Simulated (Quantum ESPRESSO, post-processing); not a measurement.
# 2H-WTe2, 1 layer: vacuum convergence, part 2 of 2

Aim: how far one choice must go before the vacuum level and the energy of 2H-WTe2, 1 layer stand still, and what it costs.

Quantum ESPRESSO 7.5; plane-wave DFT, PBE, PseudoDojo norm-conserving pseudopotentials.

So far. Step 3 (Electrostatic potential): Inside the slab this potential holds the local part of the pseudopotentials, which can be repulsive at the nuclei; only its value in the vacuum has a meaning of its own. Step 5 (Potential by pp.x): Counted from each run's own zero (the valence top), the vacuum level differs from the first run's by +2 meV.

**6. SCF with pw.x: 14 Å of vacuum**

File c4.in:

```
&control
  prefix = 'c4'
  outdir = './out'
  pseudo_dir = './pseudo'
  calculation = 'scf'
  tprnfor = .true.
/
&system
  ibrav = 0
  nat = 3
  ntyp = 2
  ecutwfc = 68
  ecutrho = 272
  occupations = 'smearing'
  smearing = 'fd'
  degauss = 0.004
/
&electrons
  conv_thr = 1e-07
  mixing_beta = 0.4
  electron_maxstep = 120
  mixing_mode = 'local-TF'
/
ATOMIC_SPECIES
  Te  127.6000  Te.dojo-sr-pbe-0.4.1-standard.upf
  W   183.8400  W.dojo-sr-pbe-0.4.1-standard.upf
CELL_PARAMETERS angstrom
  3.55000000000000 0.00000000000000 0.00000000000000
  -1.77500000000000 3.07439018343476 0.00000000000000
  0.00000000000000 0.00000000000000 17.98363184376602
ATOMIC_POSITIONS crystal
  Te  0.333333333333 0.666666666667 0.389242843760
  W   0.000000000000 0.000000000000 0.500000000000
  Te  0.333333333333 0.666666666667 0.610757156240
K_POINTS automatic
  12 12 1 0 0 0
```

On the command line:

```console
> OMP_NUM_THREADS=1 mpirun -n 4 pw.x -nk 4 -in c4.in > c4.out
```

The log of the run:

```text
[banner, memory and clock lines left out]
Program PWSCF v.7.5 starts
[...]
Message from routine setup:
[...]
number of electrons       =        46.00
     number of Kohn-Sham states=           28
     kinetic-energy cutoff     =      68.0000  Ry
     charge density cutoff     =     272.0000  Ry
[...]
number of k points=    19  Fermi-Dirac smearing, width (Ry)=  0.0040
[...]
Dense  grid:   100613 G-vectors     FFT dimensions: (  36,  36, 180)
[...]
negative rho (up, down):  5.414E-05 0.000E+00
     Starting wfcs are   28 randomized atomic wfcs
[...]
estimated scf accuracy    <       0.13679796 Ry
[...]
estimated scf accuracy    <       0.07517384 Ry
[...]
estimated scf accuracy    <       0.00529633 Ry
[...]
estimated scf accuracy    <       0.00319777 Ry
[...]
estimated scf accuracy    <       0.00159437 Ry
[...]
estimated scf accuracy    <       0.00042507 Ry
[...]
negative rho (up, down):  4.719E-06 0.000E+00
[...]
estimated scf accuracy    <       0.00031322 Ry
[...]
negative rho (up, down):  7.853E-05 0.000E+00
[...]
estimated scf accuracy    <       0.00018148 Ry
[...]
negative rho (up, down):  1.198E-04 0.000E+00
[...]
estimated scf accuracy    <       0.00004195 Ry
[...]
estimated scf accuracy    <       0.00000327 Ry
[...]
negative rho (up, down):  2.154E-08 0.000E+00
[...]
estimated scf accuracy    <       0.00000020 Ry
[...]
the Fermi energy is     2.6978 ev
!    total energy              =    -571.12318020 Ry
     estimated scf accuracy    <       0.00000006 Ry
     smearing contrib. (-TS)   =      -0.00000139 Ry
     internal energy E=F+TS    =    -571.12317882 Ry
[...]
one-electron contribution =   -1909.92732933 Ry
     hartree contribution      =     956.40385706 Ry
     xc contribution           =    -131.49482882 Ry
     ewald contribution        =     513.89512227 Ry
     convergence has been achieved in  12 iterations
[...]
Total force =     0.105051     Total SCF correction =     0.001082
[...]
```

The job ended after 50 s (4 MPI ranks of Intel Xeon Platinum 8259CL at 2.50GHz (Skylake/Cascade Lake), shared host; peak memory 0.63 GiB; 3.3 min of CPU time).

Numbers from this step:

* Fermi energy: 2.698 eV
* valence top, on the run's zero: 2.275 eV
* conduction bottom, on the run's zero: 3.190 eV
* gap by band count: 0.9153 eV

The program's own clock; routines nest. Time by routine:

| routine | wall time (s) | calls |
| --- | --- | --- |
| PWSCF | 48.86 | 1 |
| electrons | 45.53 | 1 |
| c_bands | 30.48 | 13 |
| cegterg | 26.92 | 65 |
| h_psi | 23.67 | 365 |
| vloc_psi | 20.64 | 365 |
| fftw | 20.4 | 10820 |
| mix_rho | 8.28 | 13 |
| sum_band | 5.32 | 13 |
| ffts | 3.3 | 1062 |
| init_run | 2.81 | 1 |
| calbec | 1.63 | 385 |
| wfcinit | 1.62 | 1 |
| h_psi:calbec | 1.49 | 365 |

**7. Electrostatic potential**

File c4.pot.in:

```
&inputpp
  prefix = 'c4'
  outdir = './out'
  filplot = 'c4.pot.dat'
  plot_num = 11
/
```

On the command line:

```console
> OMP_NUM_THREADS=1 mpirun -n 4 pp.x -in c4.pot.in > c4.pot.out
```

It took 1.4 s on 4 MPI ranks; peak memory 0.12 GiB.

Read from the output:

| Item | Value |
| --- | --- |
| potential in the middle of the vacuum, over the valence top | 4.469 eV |

Counted from each run's own zero (the valence top), the vacuum level differs from the first run's by +1 meV.

**8. SCF with pw.x: 12 Å of vacuum**

c6.in is the input of step 6 with these lines changed:

```diff
@@ -1,3 +1,3 @@
 &control
-  prefix = 'c4'
+  prefix = 'c6'
   outdir = './out'
@@ -29,7 +29,7 @@
   -1.77500000000000 3.07439018343476 0.00000000000000
-  0.00000000000000 0.00000000000000 17.98363184376602
+  0.00000000000000 0.00000000000000 15.98363184376602
 ATOMIC_POSITIONS crystal
-  Te  0.333333333333 0.666666666667 0.389242843760
+  Te  0.333333333333 0.666666666667 0.375384021519
   W   0.000000000000 0.000000000000 0.500000000000
-  Te  0.333333333333 0.666666666667 0.610757156240
+  Te  0.333333333333 0.666666666667 0.624615978481
 K_POINTS automatic
```

On the command line:

```console
> OMP_NUM_THREADS=1 mpirun -n 4 pw.x -nk 4 -in c6.in > c6.out
```

The log of the run:

```text
[banner, memory and clock lines left out]
Program PWSCF v.7.5 starts
[...]
Message from routine setup:
[...]
number of electrons       =        46.00
     number of Kohn-Sham states=           28
     kinetic-energy cutoff     =      68.0000  Ry
     charge density cutoff     =     272.0000  Ry
[...]
number of k points=    19  Fermi-Dirac smearing, width (Ry)=  0.0040
[...]
Dense  grid:    89361 G-vectors     FFT dimensions: (  36,  36, 160)
[...]
negative rho (up, down):  3.054E-05 0.000E+00
     Starting wfcs are   28 randomized atomic wfcs
[...]
estimated scf accuracy    <       0.13681408 Ry
[...]
estimated scf accuracy    <       0.07496312 Ry
[...]
estimated scf accuracy    <       0.00524934 Ry
[...]
negative rho (up, down):  4.569E-08 0.000E+00
[...]
estimated scf accuracy    <       0.00307058 Ry
[...]
estimated scf accuracy    <       0.00156478 Ry
[...]
estimated scf accuracy    <       0.00030295 Ry
[...]
estimated scf accuracy    <       0.00018402 Ry
[...]
estimated scf accuracy    <       0.00008606 Ry
[...]
estimated scf accuracy    <       0.00001616 Ry
[...]
estimated scf accuracy    <       0.00000150 Ry
[...]
negative rho (up, down):  3.076E-06 0.000E+00
[...]
estimated scf accuracy    <       0.00000012 Ry
[...]
the Fermi energy is     3.5414 ev
!    total energy              =    -571.12317878 Ry
     estimated scf accuracy    <       0.00000002 Ry
     smearing contrib. (-TS)   =      -0.00000139 Ry
     internal energy E=F+TS    =    -571.12317739 Ry
[...]
one-electron contribution =   -1532.54380921 Ry
     hartree contribution      =     769.13879087 Ry
     xc contribution           =    -131.49471322 Ry
     ewald contribution        =     323.77655417 Ry
     convergence has been achieved in  12 iterations
[...]
Total force =     0.105237     Total SCF correction =     0.000584
[...]
```

The job ended after 40 s (4 MPI ranks; peak memory 0.57 GiB).

Numbers from this step:

```
Fermi energy                         : 3.541 eV
valence top, on the run's zero       : 3.118 eV
conduction bottom, on the run's zero : 4.034 eV
```

The program's own clock; routines nest. Time by routine:

| routine | wall time (s) | calls |
| --- | --- | --- |
| PWSCF | 39.71 | 1 |
| electrons | 36.82 | 1 |
| c_bands | 25.43 | 13 |
| cegterg | 21.73 | 65 |
| h_psi | 18.86 | 330 |
| vloc_psi | 16.29 | 330 |
| fftw | 16.16 | 10756 |
| mix_rho | 5.93 | 13 |
| sum_band | 4.19 | 13 |
| init_run | 2.37 | 1 |
| ffts | 2.26 | 944 |
| calbec | 1.4 | 350 |
| wfcinit | 1.29 | 1 |
| h_psi:calbec | 1.27 | 330 |

**9. Potential by pp.x**

File c6.pot.in:

```
&inputpp
  prefix = 'c6'
  outdir = './out'
  filplot = 'c6.pot.dat'
  plot_num = 11
/
```

On the command line:

```console
> OMP_NUM_THREADS=1 mpirun -n 4 pp.x -in c6.pot.in > c6.pot.out
```

Run time: 1.4 s. Hardware: 4 MPI ranks; peak memory 0.12 GiB.

Counted from each run's own zero (the valence top), the vacuum level differs from the first run's by +1 meV.

**10. Ground state: 10 Å of vacuum**

c8.in is the input of step 8 with these lines changed:

```diff
@@ -1,3 +1,3 @@
 &control
-  prefix = 'c6'
+  prefix = 'c8'
   outdir = './out'
@@ -29,7 +29,7 @@
   -1.77500000000000 3.07439018343476 0.00000000000000
-  0.00000000000000 0.00000000000000 15.98363184376602
+  0.00000000000000 0.00000000000000 13.98363184376602
 ATOMIC_POSITIONS crystal
-  Te  0.333333333333 0.666666666667 0.375384021519
+  Te  0.333333333333 0.666666666667 0.357560900906
   W   0.000000000000 0.000000000000 0.500000000000
-  Te  0.333333333333 0.666666666667 0.624615978481
+  Te  0.333333333333 0.666666666667 0.642439099094
 K_POINTS automatic
```

On the command line:

```console
> OMP_NUM_THREADS=1 mpirun -n 4 pw.x -nk 4 -in c8.in > c8.out
```

The log of the run:

```text
[banner, memory and clock lines left out]
Program PWSCF v.7.5 starts
[...]
Message from routine setup:
[...]
number of electrons       =        46.00
     number of Kohn-Sham states=           28
     kinetic-energy cutoff     =      68.0000  Ry
     charge density cutoff     =     272.0000  Ry
[...]
number of k points=    19  Fermi-Dirac smearing, width (Ry)=  0.0040
[...]
Dense  grid:    78181 G-vectors     FFT dimensions: (  36,  36, 144)
[...]
negative rho (up, down):  2.405E-06 0.000E+00
     Starting wfcs are   28 randomized atomic wfcs
[...]
estimated scf accuracy    <       0.13637226 Ry
[...]
estimated scf accuracy    <       0.07488836 Ry
[...]
estimated scf accuracy    <       0.00522035 Ry
[...]
estimated scf accuracy    <       0.00293921 Ry
[...]
estimated scf accuracy    <       0.00147037 Ry
[...]
estimated scf accuracy    <       0.00018127 Ry
[...]
estimated scf accuracy    <       0.00008214 Ry
[...]
estimated scf accuracy    <       0.00003172 Ry
[...]
estimated scf accuracy    <       0.00000478 Ry
[...]
estimated scf accuracy    <       0.00000044 Ry
[...]
the Fermi energy is     4.6265 ev
!    total energy              =    -571.12317643 Ry
     estimated scf accuracy    <       0.00000006 Ry
     smearing contrib. (-TS)   =      -0.00000139 Ry
     internal energy E=F+TS    =    -571.12317504 Ry
[...]
one-electron contribution =   -1170.14288207 Ry
     hartree contribution      =     589.77441540 Ry
     xc contribution           =    -131.49454958 Ry
     ewald contribution        =     140.73984121 Ry
     convergence has been achieved in  11 iterations
[...]
Total force =     0.105238     Total SCF correction =     0.000874
[...]
```

Elapsed: 35 s, on 4 MPI ranks; peak memory 0.53 GiB; 2.3 min of CPU time.

This step gave:

```
Fermi energy                         : 4.627 eV
valence top, on the run's zero       : 4.204 eV
conduction bottom, on the run's zero : 5.118 eV
gap by band count                    : 0.9148 eV
```

The program's own clock; routines nest. Time by routine:

| routine | wall time (s) | calls |
| --- | --- | --- |
| PWSCF | 34.38 | 1 |
| electrons | 31.56 | 1 |
| c_bands | 22.11 | 12 |
| cegterg | 18.93 | 60 |
| h_psi | 16.78 | 304 |
| vloc_psi | 14.67 | 304 |
| fftw | 14.38 | 9984 |
| mix_rho | 4.58 | 12 |
| sum_band | 3.76 | 12 |
| init_run | 2.37 | 1 |
| ffts | 1.74 | 764 |
| wfcinit | 1.27 | 1 |
| calbec | 1.16 | 324 |
| h_psi:calbec | 1.04 | 304 |

**11. Electrostatic potential**

File c8.pot.in:

```
&inputpp
  prefix = 'c8'
  outdir = './out'
  filplot = 'c8.pot.dat'
  plot_num = 11
/
```

On the command line:

```console
> OMP_NUM_THREADS=1 mpirun -n 4 pp.x -in c8.pot.in > c8.pot.out
```

Elapsed: 1.5 s, on 4 MPI ranks; peak memory 0.12 GiB; 5.2 s of CPU time.

This step gave:

* potential in the middle of the vacuum, over the valence top: 4.467 eV

Counted from each run's own zero (the valence top), the vacuum level differs from the first run's by -1 meV.

**12. SCF with pw.x: 8 Å of vacuum**

c10.in is the input of step 10 with these lines changed:

```diff
@@ -1,3 +1,3 @@
 &control
-  prefix = 'c8'
+  prefix = 'c10'
   outdir = './out'
@@ -29,7 +29,7 @@
   -1.77500000000000 3.07439018343476 0.00000000000000
-  0.00000000000000 0.00000000000000 13.98363184376602
+  0.00000000000000 0.00000000000000 11.98363184376602
 ATOMIC_POSITIONS crystal
-  Te  0.333333333333 0.666666666667 0.357560900906
+  Te  0.333333333333 0.666666666667 0.333788625364
   W   0.000000000000 0.000000000000 0.500000000000
-  Te  0.333333333333 0.666666666667 0.642439099094
+  Te  0.333333333333 0.666666666667 0.666211374636
 K_POINTS automatic
```

On the command line:

```console
> OMP_NUM_THREADS=1 mpirun -n 4 pw.x -nk 4 -in c10.in > c10.out
```

The log of the run:

```text
[banner, memory and clock lines left out]
Program PWSCF v.7.5 starts
[...]
Message from routine setup:
[...]
number of electrons       =        46.00
     number of Kohn-Sham states=           28
     kinetic-energy cutoff     =      68.0000  Ry
     charge density cutoff     =     272.0000  Ry
[...]
number of k points=    19  Fermi-Dirac smearing, width (Ry)=  0.0040
[...]
Dense  grid:    66965 G-vectors     FFT dimensions: (  36,  36, 120)
[...]
Starting wfcs are   28 randomized atomic wfcs
[...]
estimated scf accuracy    <       0.13645611 Ry
[...]
estimated scf accuracy    <       0.07486235 Ry
[...]
estimated scf accuracy    <       0.00504464 Ry
[...]
negative rho (up, down):  2.021E-07 0.000E+00
[...]
estimated scf accuracy    <       0.00272471 Ry
[...]
estimated scf accuracy    <       0.00138988 Ry
[...]
estimated scf accuracy    <       0.00008779 Ry
[...]
estimated scf accuracy    <       0.00002414 Ry
[...]
estimated scf accuracy    <       0.00000877 Ry
[...]
estimated scf accuracy    <       0.00000118 Ry
[...]
the Fermi energy is     6.0715 ev
!    total energy              =    -571.12307967 Ry
     estimated scf accuracy    <       0.00000006 Ry
     smearing contrib. (-TS)   =      -0.00000145 Ry
     internal energy E=F+TS    =    -571.12307822 Ry
[...]
one-electron contribution =    -830.22288719 Ry
     hartree contribution      =     422.26367046 Ry
     xc contribution           =    -131.49464266 Ry
     ewald contribution        =     -31.66921883 Ry
     convergence has been achieved in  10 iterations
[...]
Total force =     0.105504     Total SCF correction =     0.000079
[...]
```

Elapsed: 25 s, on 4 MPI ranks; peak memory 0.48 GiB.

Numbers from this step:

- free energy: -7770.5254 eV
- Fermi energy: 6.072 eV
- valence top, on the run's zero: 5.651 eV
- conduction bottom, on the run's zero: 6.561 eV
- gap by band count: 0.9092 eV

The program's own clock; routines nest. Time by routine:

| routine | wall time (s) | calls |
| --- | --- | --- |
| PWSCF | 24.7 | 1 |
| electrons | 22.17 | 1 |
| c_bands | 16.21 | 11 |
| cegterg | 13.68 | 55 |
| h_psi | 12.13 | 221 |
| vloc_psi | 10.54 | 221 |
| fftw | 10.34 | 9190 |
| sum_band | 2.74 | 11 |
| mix_rho | 2.37 | 11 |
| init_run | 2.1 | 1 |
| wfcinit | 1.04 | 1 |
| fft | 0.94 | 121 |
| calbec | 0.9 | 241 |
| ffts | 0.88 | 506 |

**13. Electrostatic potential**

File c10.pot.in:

```
&inputpp
  prefix = 'c10'
  outdir = './out'
  filplot = 'c10.pot.dat'
  plot_num = 11
/
```

On the command line:

```console
> OMP_NUM_THREADS=1 mpirun -n 4 pp.x -in c10.pot.in > c10.pot.out
```

Run time: 1.4 s. Hardware: 4 MPI ranks; peak memory 0.12 GiB; 4.8 s of CPU time.

Numbers from this step:

* potential in the middle of the vacuum, over the valence top: 4.461 eV

Counted from each run's own zero (the valence top), the vacuum level differs from the first run's by -7 meV.

**14. The series side by side**

All levels:

| level | vacuum level over the valence top (eV) | its change from the first (meV) | energy from the first (meV an atom) | SCF iterations | wall time (s) | peak memory (GiB) | CPU time (s) |
| --- | --- | --- | --- | --- | --- | --- | --- |
| 24 Å of vacuum | 4.468 | 0 | 0 | 14 | 98.86 | 0.87 | 394.4 |
| 18 Å of vacuum | 4.47 | 1.746 | 0.02322 | 13 | 68.58 | 0.73 | 273.4 |
| 14 Å of vacuum | 4.469 | 0.7825 | 0.004377 | 12 | 49.56 | 0.63 | 197.4 |
| 12 Å of vacuum | 4.469 | 0.7486 | 0.01082 | 12 | 40.41 | 0.57 | 160.8 |
| 10 Å of vacuum | 4.467 | -0.828 | 0.02147 | 11 | 35.09 | 0.53 | 139.5 |
| 8 Å of vacuum | 4.461 | -7.052 | 0.4604 | 10 | 25.43 | 0.48 | 100.8 |

**15. Outcome**

| Quantity | Value |
| --- | --- |
| vacuum level over the valence top, 24 Å of vacuum | 4.468 eV |
| cheapest step of the main series that, with all steps before it, keeps the vacuum level within 20 meV of the first | 8 Å of vacuum: -7 meV, 1.7 min of CPU time against 6.6 min |
| setting with the largest shift of the level | 8 Å of vacuum: -7 meV |

The cheapest step of the main series that, with all steps before it, keeps the vacuum level within 20 meV of the first is 8 Å of vacuum: -7 meV, 1.7 min of CPU time against 6.6 min. Over the series the energy moves by up to 0.460 meV an atom and the vacuum level by up to 7 meV. The level is read in the middle of the vacuum, where a short gap still holds the tails of both faces. The times come from a shared host and are rough. Peak memory is sampled during the run and can miss the peak. The geometry is as built, not relaxed.

[Logs are printed without paths, hosts, clocks, repeated set-up lines and the standing remarks that a program may print on its own settings, such as how far it seeks lower states.]

[Hosts, paths, dates, database ids (printed as entryN), source tags and the programs' standing remarks are cut or masked in the printed files.]

[Maps of the electrostatic potential energy from the unnamed code leave out the sawtooth potential of an applied field or a dipole correction, so their vacuum need not be flat; planar profiles and work functions include it.]
